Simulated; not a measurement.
**The vacancy V_Si in SiO2 (P4_2/mnm) at charge 0**

Aim: the structure, spin and electronic states of V_Si in SiO2 (P4_2/mnm) with charge 0. The model is a cell of 96 host atoms with 1 Si taken out.

Method: plane-wave PAW DFT, r2SCAN; relaxation and single points of a defect supercell.

## Step 1: Set-up

The cell holds 95 atoms: 31 Si and 64 O. Cell: a = 9.926 Å, b = 9.926 Å, c = 11.836 Å, α = 53.4°, β = 53.4°, γ = 73.2°. It derives from SiO2 (space group P4_2/mnm). Nearest the centre at fractional (0.500, 0.500, 0.500): O24 at 1.76 Å, O22 at 1.76 Å, O83 at 1.76 Å, O81 at 1.76 Å, O88 at 1.81 Å, O79 at 1.81 Å, Si74 at 2.67 Å, Si14 at 2.67 Å.

The host's dielectric constants go in as inputs: (3.41, 3.41, 3.58) for the electrons alone, (11.60, 11.60, 9.01) with the ions, computed on the host (DFPT, PBEsol, on the r2SCAN cell), and a cell off the functional's own equilibrium shifts the ionic part.

The cell's shortest repeat is 9.9 Å.

The total moment is held at 2 μB.

## Step 2: Relaxing the atoms, r2SCAN

Each atom starts 0.05 Å or so off its site in a random direction: a symmetric start keeps its symmetry, and would miss off-centre moves and Jahn–Teller distortions. Forces are taken at one point at (¼, ¼, ¼). The moment is locked at 2 μB to get this spin state; other moments, where tried, are runs of their own.

q0_M2.relax/input.yaml

```yaml
crystal:
  lattice:
    - [0.0, 8.36959071, 5.3368095]
    - [8.36959071, 0.0, 5.3368095]
    - [8.36959071, 8.36959071, 0.0]
  atoms:
    - { symbol: Si, position: [0.0, 0.0, 0.0] }
    - { symbol: Si, position: [0.25, 0.25, 0.25] }
[... 1 atom line left out ...]
    - { symbol: Si, position: [0.375, 0.375, 0.375] }
[... 9 atom lines left out ...]
    - { symbol: Si, position: [0.25, 0.25, 0.75] }
[... 1 atom line left out ...]
    - { symbol: Si, position: [0.375, 0.375, 0.875] }
[... 1 atom line left out ...]
    - { symbol: O, position: [0.25, 0.25, 0.90305167] }
[... 1 atom line left out ...]
    - { symbol: O, position: [0.25, 0.25, 0.59694833] }
    - { symbol: O, position: [0.02805167, 0.22194833, 0.875] }
    - { symbol: O, position: [0.27805167, 0.47194833, 0.625] }
    - { symbol: O, position: [0.22194833, 0.02805167, 0.875] }
    - { symbol: O, position: [0.47194833, 0.27805167, 0.625] }
[... 3 atom lines left out ...]
    - { symbol: Si, position: [0.375, 0.875, 0.375] }
    - { symbol: O, position: [0.0, 0.5, 0.15305167] }
    - { symbol: O, position: [0.25, 0.75, 0.40305167] }
    - { symbol: O, position: [0.0, 0.5, 0.34694833] }
[... 3 atom lines left out ...]
    - { symbol: O, position: [0.22194833, 0.52805167, 0.375] }
    - { symbol: O, position: [0.47194833, 0.77805167, 0.125] }
[... 2 atom lines left out ...]
    - { symbol: Si, position: [0.125, 0.625, 0.625] }
[... 1 atom line left out ...]
    - { symbol: O, position: [0.0, 0.5, 0.65305167] }
[... 1 atom line left out ...]
    - { symbol: O, position: [0.0, 0.5, 0.84694833] }
    - { symbol: O, position: [0.25, 0.75, 0.59694833] }
[... 2 atom lines left out ...]
    - { symbol: O, position: [0.22194833, 0.52805167, 0.875] }
    - { symbol: O, position: [0.47194833, 0.77805167, 0.625] }
[... 3 atom lines left out ...]
    - { symbol: Si, position: [0.875, 0.375, 0.375] }
    - { symbol: O, position: [0.5, 0.0, 0.15305167] }
    - { symbol: O, position: [0.75, 0.25, 0.40305167] }
    - { symbol: O, position: [0.5, 0.0, 0.34694833] }
[... 1 atom line left out ...]
    - { symbol: O, position: [0.52805167, 0.22194833, 0.375] }
    - { symbol: O, position: [0.77805167, 0.47194833, 0.125] }
[... 4 atom lines left out ...]
    - { symbol: Si, position: [0.625, 0.125, 0.625] }
[... 1 atom line left out ...]
    - { symbol: O, position: [0.5, 0.0, 0.65305167] }
[... 1 atom line left out ...]
    - { symbol: O, position: [0.5, 0.0, 0.84694833] }
    - { symbol: O, position: [0.75, 0.25, 0.59694833] }
    - { symbol: O, position: [0.52805167, 0.22194833, 0.875] }
    - { symbol: O, position: [0.77805167, 0.47194833, 0.625] }
[... 3 atom lines left out ...]
    - { symbol: Si, position: [0.75, 0.75, 0.25] }
    - { symbol: Si, position: [0.625, 0.625, 0.125] }
[... 1 atom line left out ...]
    - { symbol: O, position: [0.5, 0.5, 0.15305167] }
    - { symbol: O, position: [0.75, 0.75, 0.40305167] }
    - { symbol: O, position: [0.5, 0.5, 0.34694833] }
    - { symbol: O, position: [0.75, 0.75, 0.09694833] }
    - { symbol: O, position: [0.52805167, 0.72194833, 0.375] }
    - { symbol: O, position: [0.77805167, 0.97194833, 0.125] }
    - { symbol: O, position: [0.72194833, 0.52805167, 0.375] }
[... 2 atom lines left out ...]
    - { symbol: Si, position: [0.625, 0.625, 0.625] }
[... 1 atom line left out ...]
    - { symbol: O, position: [0.5, 0.5, 0.65305167] }
[... 1 atom line left out ...]
    - { symbol: O, position: [0.5, 0.5, 0.84694833] }
[... 4 atom lines left out ...]
    - { symbol: O, position: [0.97194833, 0.77805167, 0.625] }
  host:
    repeats: [2, 2, 2]
    atoms:
      - { symbol: Si, position: [0.0, 0.0, 0.0] }
      - { symbol: Si, position: [0.5, 0.5, 0.5] }
      # ... 10 more atoms of the perfect host
basis:
  ecutwfc: 500
  xc_grid: 2
hamiltonian:
  xc: r2scan
  pseudopotentials: { kind: paw, paw: { folder: soft_1 } }
kpoints:
  mp_grid: { grid: [1, 1, 1], shift: [0.25, 0.25, 0.25] }
magnetization:
  spin_polarized: true
  initial_magnetization: 2
  spin_locking: { lock_magnetization: hard }
scf:
  occupations: { method: fixed }
  max_iter: 80
output:
  forces: true
  charged_corrections:
    epsilon: [3.41, 3.41, 3.58]
    static_epsilon: [11.6, 11.6, 9.01]
    defect_position: [0.5, 0.5, 0.5]
relax:
  f_tol: 0.02
  max_steps: 80
  random_displacement: { amplitude: 0.05, seed: 6324 }
checkpoint:
  write: "../q0_M2.relax.run"
  compress: false
  write_wavefunctions: true
  write_every: 100000
```

Started as:

```bash
$ dft run input.yaml --threads 4 --pin off --max-ram 15073MiB --backend cpu --events-out ev --progress --plain --runs-dir out
```

Numbers of over 12 decimals in the logs are rounded to 6 here.

Output:

```text
[... repeated set-up lines and file paths are left out, and long positions are rounded to six places ...]
Warning: This run holds its total moment fixed (magnetization.spin_locking.lock_magnetization: hard) and mixes its density by anderson or broyden (scf.mixing.algorithm, typed or taken by auto). [...]
Engine: dft, aarch64-unknown-linux-gnu
Pseudopotentials: kind: paw
Pseudopotential: Si, paw, valence charge 4, recommended cutoff 500 eV (meta_gga), soft_1/Si.paw
Pseudopotential: O, paw, valence charge 6, recommended cutoff 500 eV (meta_gga), soft_1/O.paw
Functional definition: r2SCAN
  parameter k0 = 0.174
  parameter k1 = 0.065
  parameter a1 = 4.9479
  exchange = r2scan_x(k0 = k0, k1 = k1, a1 = a1)
  correlation = r2scan_c
Crystal: 95 atoms, lattice volume = 747.688 Å³
Basis set: ecut = 500 eV, 18959 PW (Γ), exchange–correlation on 150×150×180 points (8 copies of the dense FFT grid, shifted against one another)
Bands: 350, of which v1, the nominal top of the filled ones, is band 254 counted from 1 (253 counted from 0)
Symmetry: 1 space group operations
k-points: 1
Non-local potential: Si, projectors of the file, l = 0: 2, l = 1: 2, l = 2: 1
Non-local potential: O, projectors of the file, l = 0: 2, l = 1: 2, l = 2: 1
PAW form: soft (Blöchl's): semilocal exchange-correlation on the pseudo side does not see the compensation charge
PAW frozen core: Si, regenerated for the run's functional (the file was generated under x = pbe(κ = 0.804, μ = 0.219515), c = pbe(β = 0.066725))
PAW frozen core: O, regenerated for the run's functional (the file was generated under x = pbe(κ = 0.804, μ = 0.219515), c = pbe(β = 0.066725))
PAW one-centre angular grid: Si, 302 points (default); XC on 160 Gauss nodes
PAW one-centre angular grid: O, 302 points (default); XC on 160 Gauss nodes
Initial density: superposition of atomic densities (chi_scale 0.1, normalization cell, long waves kept (reshape's long-wave potential 0.29 eV rms))
Starting moments: Σ|m| = 2 μB on 95 of 95 sites
Initial wavefunctions: pseudopotential atomic-orbital guess
Functional: x = r2scan, c = r2scan; τ floored in thin density (d = 2e-4 eV/Å³)
SCF iter   1: F=—  HF=-56307.189654 eV  |F-HF|=—  |Δ(HF+E_count)|=         —  Δρ=7.62e-2 (↑7.27e-2 ↓7.62e-2)  dr2=1.38e2  dr2_τ=4.37e0  dr2_m=1.01e0  M=2.000 μB ∫|m|=2.049 μB  β_m=1.20  ethr=3.10e-3  ⟨swp⟩=6.0  Hψ=2639  notcnv=0  defer=186
preconditioner: auto → Resta (q_TF=auto, 2.558 Å⁻¹)  ε∞=3.2  [insulator: Δε(μ)=0.144 eV  Ē_g=20.794 eV  n_scr=200 (ndim 8)  ℏωp=30.6 eV  f_vac=0.000  ε∞_Penn≈3.2]
spin=Collinear: Resta preconditioning applied to the charge; magnetization (m = ρ↑ − ρ↓) channel mixes plain (no charge-response kernel on spin).
SCF iter   2: F=—  HF=-56291.953736 eV  |F-HF|=—  |Δ(HF+E_count)|=    1.52e1  Δρ=5.21e-2 (↑4.25e-2 ↓5.21e-2)  dr2=6.33e1  dr2_τ=9.05e-1  dr2_m=1.00e0  M=2.000 μB ∫|m|=2.233 μB  β_m=1.20  ethr=3.10e-3  ⟨swp⟩=3.0  Hψ=1228  notcnv=0  defer=188  κ⁻¹=1.0e0(r=1)
SCF iter   3: F=—  HF=-56291.106907 eV  |F-HF|=—  |Δ(HF+E_count)|=   8.47e-1  Δρ=4.19e-2 (↑3.21e-2 ↓4.19e-2)  dr2=4.06e1  dr2_τ=6.48e-1  dr2_m=7.92e-1  M=2.000 μB ∫|m|=2.249 μB  β_m=1.20  ethr=3.10e-3  ⟨swp⟩=3.0  Hψ=1065  notcnv=0  defer=188  κ⁻¹=3.9e-1(r=2)
SCF iter   4: F=—  HF=-56291.574947 eV  |F-HF|=—  |Δ(HF+E_count)|=   4.68e-1  Δρ=3.92e-2 (↑2.62e-2 ↓3.92e-2)  dr2=3.14e1  dr2_τ=6.48e-1  dr2_m=9.13e-1  M=2.000 μB ∫|m|=2.257 μB  β_m=1.20  ethr=3.10e-3  ⟨swp⟩=3.5  Hψ=1053  notcnv=0  defer=188  κ⁻¹=2.5e-1(r=3)
SCF iter   5: F=—  HF=-56290.933785 eV  |F-HF|=—  |Δ(HF+E_count)|=   6.41e-1  Δρ=2.03e-2 (↑1.75e-2 ↓2.03e-2)  dr2=7.82e0  dr2_τ=1.14e-1  dr2_m=1.20e-1  M=2.000 μB ∫|m|=2.286 μB  β_m=1.20  ethr=3.10e-3  ⟨swp⟩=2.5  Hψ=1008  notcnv=0  defer=187  κ⁻¹=3.1e-2(r=4)
SCF iter   6: F=—  HF=-56290.636412 eV  |F-HF|=—  |Δ(HF+E_count)|=   2.97e-1  Δρ=1.64e-2 (↑1.49e-2 ↓1.64e-2)  dr2=4.63e0  dr2_τ=6.94e-2  dr2_m=7.77e-2  M=2.000 μB ∫|m|=2.365 μB  β_m=1.20  ethr=1.54e-3  ⟨swp⟩=2.0  Hψ=618  notcnv=0  defer=188  κ⁻¹=2.5e-3(r=5)
SCF iter   7: F=—  HF=-56290.936927 eV  |F-HF|=—  |Δ(HF+E_count)|=   3.01e-1  Δρ=1.58e-2 (↑1.17e-2 ↓1.58e-2)  dr2=4.92e0  dr2_τ=7.19e-2  dr2_m=1.48e-1  M=2.000 μB ∫|m|=2.456 μB  β_m=1.20  ethr=9.11e-4  ⟨swp⟩=3.0  Hψ=1018  notcnv=0  defer=188  κ⁻¹=1.4e-3(r=6)
SCF iter   8: F=—  HF=-56290.867221 eV  |F-HF|=—  |Δ(HF+E_count)|=   6.97e-2  Δρ=6.70e-3 (↑6.39e-3 ↓6.70e-3)  dr2=6.35e-1  dr2_τ=1.51e-2  dr2_m=3.89e-2  M=2.000 μB ∫|m|=2.702 μB  β_m=1.20  ethr=9.11e-4  ⟨swp⟩=2.0  Hψ=722  notcnv=0  defer=187  κ⁻¹=8.3e-4(r=7)
SCF iter   9: F=—  HF=-56290.997185 eV  |F-HF|=—  |Δ(HF+E_count)|=   1.30e-1  Δρ=8.46e-3 (↑8.46e-3 ↓5.21e-3)  dr2=8.51e-1  dr2_τ=1.69e-2  dr2_m=1.36e-1  M=2.000 μB ∫|m|=3.322 μB  β_m=1.20  ethr=1.25e-4  ⟨swp⟩=2.5  Hψ=913  notcnv=0  defer=188  κ⁻¹=7.0e-4(r=8)
SCF iter  10: F=—  HF=-56291.015621 eV  |F-HF|=—  |Δ(HF+E_count)|=   1.84e-2  Δρ=7.66e-3 (↑7.66e-3 ↓5.97e-3)  dr2=7.69e-1  dr2_τ=1.62e-2  dr2_m=1.32e-1  M=2.000 μB ∫|m|=3.493 μB  β_m=1.20  ethr=1.25e-4  ⟨swp⟩=2.0  Hψ=907  notcnv=0  defer=188  κ⁻¹=5.7e-5(r=8)
SCF iter  11: F=—  HF=-56291.050787 eV  |F-HF|=—  |Δ(HF+E_count)|=   3.52e-2  Δρ=5.57e-3 (↑5.57e-3 ↓5.21e-3)  dr2=4.48e-1  dr2_τ=8.14e-3  dr2_m=6.24e-2  M=2.000 μB ∫|m|=3.688 μB  β_m=1.20  ethr=1.25e-4  ⟨swp⟩=2.5  Hψ=1014  notcnv=0  defer=188  κ⁻¹=5.4e-5(r=8)
SCF iter  12: F=—  HF=-56291.133178 eV  |F-HF|=—  |Δ(HF+E_count)|=   8.24e-2  Δρ=4.55e-3 (↑4.55e-3 ↓3.97e-3)  dr2=2.75e-1  dr2_τ=4.48e-3  dr2_m=3.46e-2  M=2.000 μB ∫|m|=3.792 μB  β_m=1.20  ethr=8.81e-5  ⟨swp⟩=2.5  Hψ=1010  notcnv=0  defer=188  κ⁻¹=1.4e-4(r=8)
SCF iter  13: F=—  HF=-56291.205882 eV  |F-HF|=—  |Δ(HF+E_count)|=   7.27e-2  Δρ=3.67e-3 (↑3.67e-3 ↓3.00e-3)  dr2=1.55e-1  dr2_τ=3.86e-3  dr2_m=3.42e-2  M=2.000 μB ∫|m|=3.818 μB  β_m=1.20  ethr=5.40e-5  ⟨swp⟩=3.0  Hψ=933  notcnv=0  defer=188  κ⁻¹=2.9e-4(r=8)
SCF iter  14: F=—  HF=-56291.265297 eV  |F-HF|=—  |Δ(HF+E_count)|=   5.94e-2  Δρ=3.28e-3 (↑3.22e-3 ↓3.28e-3)  dr2=2.03e-1  dr2_τ=4.06e-3  dr2_m=3.67e-2  M=2.000 μB ∫|m|=3.866 μB  β_m=1.20  ethr=3.06e-5  ⟨swp⟩=3.0  Hψ=1037  notcnv=0  defer=188  κ⁻¹=2.3e-4(r=8)
SCF iter  15: F=—  HF=-56291.279187 eV  |F-HF|=—  |Δ(HF+E_count)|=   1.39e-2  Δρ=3.01e-3 (↑3.01e-3 ↓2.46e-3)  dr2=1.43e-1  dr2_τ=2.84e-3  dr2_m=2.69e-2  M=2.000 μB ∫|m|=3.890 μB  β_m=1.20  ethr=3.06e-5  ⟨swp⟩=2.5  Hψ=912  notcnv=0  defer=188  κ⁻¹=3.3e-4(r=8)
SCF iter  16: F=—  HF=-56291.298193 eV  |F-HF|=—  |Δ(HF+E_count)|=   1.90e-2  Δρ=2.10e-3 (↑1.36e-3 ↓2.10e-3)  dr2=8.77e-2  dr2_τ=9.24e-4  dr2_m=3.84e-3  M=2.000 μB ∫|m|=4.045 μB  β_m=1.20  ethr=2.81e-5  ⟨swp⟩=3.5  Hψ=1000  notcnv=0  defer=188  κ⁻¹=1.6e-3(r=8)
[...]
SCF iter   4: F=—  HF=-56294.967567 eV  |F-HF|=—  |Δ(HF+E_count)|=   6.97e-4  Δρ=3.38e-5 (↑2.85e-5 ↓3.38e-5)  dr2=1.33e-5  dr2_τ=1.93e-7  dr2_m=3.86e-7  M=2.000 μB ∫|m|=3.291 μB  β_m=1.20  ethr=1.45e-8  ⟨swp⟩=2.0  Hψ=953  notcnv=0  defer=182  κ⁻¹=1.2e-2(r=3)
SCF iter   5: F=—  HF=-56294.967569 eV  |F-HF|=—  |Δ(HF+E_count)|=   2.36e-6  Δρ=2.40e-5 (↑1.92e-5 ↓2.40e-5)  dr2=6.35e-6  dr2_τ=7.37e-8  dr2_m=2.19e-7  M=2.000 μB ∫|m|=3.291 μB  β_m=1.20  ethr=2.61e-9  ⟨swp⟩=2.0  Hψ=936  notcnv=0  defer=182  κ⁻¹=2.8e-3(r=4)
SCF iter   6: F=—  HF=-56294.967572 eV  |F-HF|=—  |Δ(HF+E_count)|=   2.53e-6  Δρ=1.77e-5 (↑1.19e-5 ↓1.77e-5)  dr2=3.40e-6  dr2_τ=6.00e-8  dr2_m=4.08e-7  M=2.000 μB ∫|m|=3.290 μB  β_m=1.20  ethr=1.25e-9  ⟨swp⟩=2.0  Hψ=964  notcnv=0  defer=182  κ⁻¹=1.2e-3(r=5)
SCF iter   7: F=—  HF=-56294.967573 eV  |F-HF|=—  |Δ(HF+E_count)|=   7.54e-7  Δρ=1.27e-5 (↑8.92e-6 ↓1.27e-5)  dr2=1.87e-6  dr2_τ=2.63e-8  dr2_m=1.95e-7  M=2.000 μB ∫|m|=3.290 μB  β_m=1.20  ethr=6.70e-10  ⟨swp⟩=2.0  Hψ=937  notcnv=0  defer=182  κ⁻¹=1.7e-4(r=6)
SCF iter   8: F=—  HF=-56294.967573 eV  |F-HF|=—  |Δ(HF+E_count)|=   4.14e-7  Δρ=7.13e-6 (↑5.22e-6 ↓7.13e-6)  dr2=4.86e-7  dr2_τ=4.73e-9  dr2_m=1.53e-8  M=2.000 μB ∫|m|=3.289 μB  β_m=1.20  ethr=3.67e-10  ⟨swp⟩=2.0  Hψ=977  notcnv=0  defer=182  κ⁻¹=5.0e-5(r=7)
SCF iter   9: F=—  HF=-56294.967573 eV  |F-HF|=—  |Δ(HF+E_count)|=   2.45e-7  Δρ=5.94e-6 (↑3.34e-6 ↓5.94e-6)  dr2=3.41e-7  dr2_τ=4.72e-9  dr2_m=3.02e-8  M=2.000 μB ∫|m|=3.289 μB  β_m=1.20  ethr=9.56e-11  ⟨swp⟩=2.5  Hψ=965  notcnv=0  defer=182  κ⁻¹=4.7e-5(r=8)
SCF iter  10: F=—  HF=-56294.967573 eV  |F-HF|=—  |Δ(HF+E_count)|=   7.62e-8  Δρ=3.87e-6 (↑2.13e-6 ↓3.87e-6)  dr2=1.47e-7  dr2_τ=2.27e-9  dr2_m=1.38e-8  M=2.000 μB ∫|m|=3.289 μB  β_m=1.20  ethr=6.71e-11  ⟨swp⟩=2.0  Hψ=954  notcnv=0  defer=182  κ⁻¹=1.0e-4(r=8)
SCF iter  11: F=-56294.967573 eV  HF=-56294.967573 eV  |F-HF|=9.49e-9  |Δ(HF+E_count)|=   4.42e-8  Δρ=1.78e-6 (↑1.57e-6 ↓1.78e-6)  dr2=4.67e-8  dr2_τ=6.12e-10  dr2_m=3.21e-9  M=2.000 μB ∫|m|=3.289 μB  ethr=1.97e-11  ⟨swp⟩=4.0  Hψ=1875  notcnv=0
SCF 13 converged in 11 iterations: F = -56294.967573 eV  dr2 = 4.67e-8
relax step  13: F+E_penalty+E_count = -56294.96757336 eV  Δ(F+E_penalty+E_count) = -9.364e-5 eV  max|allowed force component| = 7.502e-3 eV/Å  Δτ_max = 0.0010 Å  (11 SCF iters, accepted)
NSCF: frozen V_eff on 1 k-points
the band table was solved once a step of the walk had ended and its energy, with any forces and stress, was formed, with the checks that follow a solve (3600 applications of the Hamiltonian). They found nothing against the state; [...]
iter 1 solved again at ethr=9.22e-12 eV; its pass at ethr=3.10e-3 eV (dr2=4.68e-8 eV) is discarded
SCF iter   1: F=—  HF=-56294.967573 eV  |F-HF|=—  |Δ(HF+E_count)|=         —  Δρ=1.78e-6 (↑1.57e-6 ↓1.78e-6)  dr2=4.67e-8  dr2_τ=6.11e-10  dr2_m=3.21e-9  M=2.000 μB ∫|m|=3.289 μB  β_m=1.20  ethr=9.22e-12  ⟨swp⟩=1.0  Hψ=1946  notcnv=0
SCF iter   2: F=-56294.967573 eV  HF=-56294.967573 eV  |F-HF|=4.77e-9  |Δ(HF+E_count)|=   2.25e-9  Δρ=1.37e-6 (↑1.06e-6 ↓1.37e-6)  dr2=2.06e-8  dr2_τ=2.37e-10  dr2_m=5.11e-10  M=2.000 μB ∫|m|=3.289 μB  ethr=9.20e-12  ⟨swp⟩=3.0  Hψ=1603  notcnv=0
SCF 14 converged in 2 iterations: F = -56294.967573 eV  dr2 = 2.06e-8
NSCF: frozen V_eff on 1 k-points
the band table was solved once a step of the walk had ended and its energy, with any forces and stress, was formed, with the checks that follow a solve (2309 applications of the Hamiltonian). They found nothing against the state; [...]
SCF converged after 2 iterations
Stability not checked: this state was not tested for a lower state beside it, because the mixer in use, unlike msr1, does not test its closes by its own steps (another_mixer; see scf.mixing.algorithm and scf.lower_state_search)
Magnetization: 2.0000 μB (255.0000 up, 253.0000 down)
Absolute magnetization: 3.3076 μB (∫|ρ↑−ρ↓|, with the PAW one-centre terms)
Spin contamination: 0.5188 ħ² per cell (⟨S²⟩ above its minimum at these occupations)
Per-site moments (μB) at R_I (Å): [(-0.000135629, 0.722919), (0.000109641, 0.722428), (-0.000100593, 0.723882), [... 92 left out ...]
Free energy (F): -56294.967573 eV
Harris-Foulkes:  -56294.967573 eV  (|F-HF|=4.77e-9)
Internal energy: -56294.967573 eV  (E = F + TS)
E sigma→0 (E₀):  -56294.967573 eV
Fermi energy:    9.373366 (↑ 9.373366, ↓ 9.344421) eV
--- Per-component energies (eV) ---
  E_band       = 497.815098
  E_kinetic    = 12625.312569
  E_local      = -19642.272838  (includes V_loc(G=0)·N_el)
  E_nonlocal   = 3910.732565
  E_hartree    = 7206.085457
  E_xc         = -6290.042243
  E_vxc        = -8292.528235  (∫ρ·V_xc dr)
  E_paw        = -26673.938384  (= ΣΔE_a)
  E_vpaw       = -3011.072312  (= ΣTr[D̂ρ^β])
  E_aug_tail   = 0.019916  (compensation charges beyond the density's cutoff)
  E_vtau       = 495.452204  (kinetic-family band-sum trace: ∫τ·v_τ [+ j·A + Jᵃ·Aᵃ] dr)
  E_ewald      = -27426.450958
  E_core_change = -4.413658  (= ΣΔE_core)
  E_smearing   = -0.000000  (= −TS)
  E_closure    = 0.000000  (closes the sum)
  Σ components = -56294.967573   (vs F -56294.967573, Δ=0.00e0)
--- Forces (eV/Å), atoms counted from 1 ---
  atom   1  Si     0.00012381     0.00314906    -0.00161860
  atom   2  Si    -0.00191898    -0.00427497    -0.00261299
  [... 11 atoms left out ...]
  atom  14  Si     0.00060835     0.00160182     0.00110848
  [... 7 atoms left out ...]
  atom  22  O      0.00069968    -0.00347893    -0.00027134
  [... 1 atom left out ...]
  atom  24  O      0.00084840    -0.00104384     0.00032900
  [... 5 atoms left out ...]
  atom  30  O      0.00197524    -0.00091359    -0.00026601
  [... 23 atoms left out ...]
  atom  54  O     -0.00077095    -0.00078308     0.00035380
  [... 19 atoms left out ...]
  atom  74  Si     0.00410237    -0.00276034    -0.00219385
  [... 4 atoms left out ...]
  atom  79  O      0.00128869     0.00073468     0.00070332
  [... 1 atom left out ...]
  atom  81  O      0.00114802     0.00029486    -0.00004424
  [... 1 atom left out ...]
  atom  83  O     -0.00390693     0.00114424     0.00094241
  [... 4 atoms left out ...]
  atom  88  O      0.00015384     0.00063156    -0.00116811
  [... 7 atoms left out ...]
  max |Σ_I F_I| component: 5.26e-3 eV/Å
--- Band table (eV) ---
  k-point 0 ↑: bands = ["-13.6996", "-13.0171", "-12.8848", "-12.8110", [... 342 left out ...] "23.6679", "23.7459", "23.7673", "23.8456"]
  k-point 0 ↓: bands = ["-13.6743", "-12.9917", "-12.8556", "-12.7761", [... 342 left out ...] "23.6805", "23.7546", "23.7769", "23.8627"]
--- Relaxed structure (13 steps of the walk, 11 accepted, 0 SCFs on fresh bases) ---
  F+E_penalty+E_count = -56294.96757336 eV   max|allowed force component| = 7.502e-3 eV/Å
  atoms:
    - { symbol: Si, position: [-0.000241, -0.000211, 0.000414] }
    - { symbol: Si, position: [0.250829, 0.249276, 0.249488] }
    [... 11 atoms left out ...]
    - { symbol: Si, position: [0.252508, 0.257821, 0.744334] }
    [... 7 atoms left out ...]
    - { symbol: O, position: [0.262081, 0.467071, 0.635921] }
    [... 1 atom left out ...]
    - { symbol: O, position: [0.467289, 0.257060, 0.630970] }
    [... 5 atoms left out ...]
    - { symbol: O, position: [0.249905, 0.750057, 0.403043] }
    [... 23 atoms left out ...]
    - { symbol: O, position: [0.752774, 0.247060, 0.403366] }
    [... 19 atoms left out ...]
    - { symbol: Si, position: [0.741485, 0.747543, 0.255910] }
    [... 4 atoms left out ...]
    - { symbol: O, position: [0.499636, 0.498523, 0.341585] }
    [... 1 atom left out ...]
    - { symbol: O, position: [0.531335, 0.737383, 0.365318] }
    [... 1 atom left out ...]
    - { symbol: O, position: [0.741994, 0.530866, 0.357438] }
    [... 4 atoms left out ...]
    - { symbol: O, position: [0.502124, 0.499240, 0.657195] }
    [... 7 atoms left out ...]
```

Run time: 13 min. Hardware: 4 threads of Arm Neoverse V2, shared host; peak memory 4.1 GiB; 50 min of CPU time.

(Continued in part 2 of 2.)

[Logs are printed without paths, hosts, clocks, repeated set-up lines and the standing remarks that a program may print on its own settings, such as how far it seeks lower states.]

[Hosts, paths, dates, database ids (printed as entryN), source tags and the programs' standing remarks are cut or masked in the printed files.]

[A defect's name tells the site on which it was built; relaxed atoms can leave that site.]

[For some hosts the program warned that the k-mesh of the response run may be too coarse for force constants and the static dielectric constant; such warnings are not shown here.]
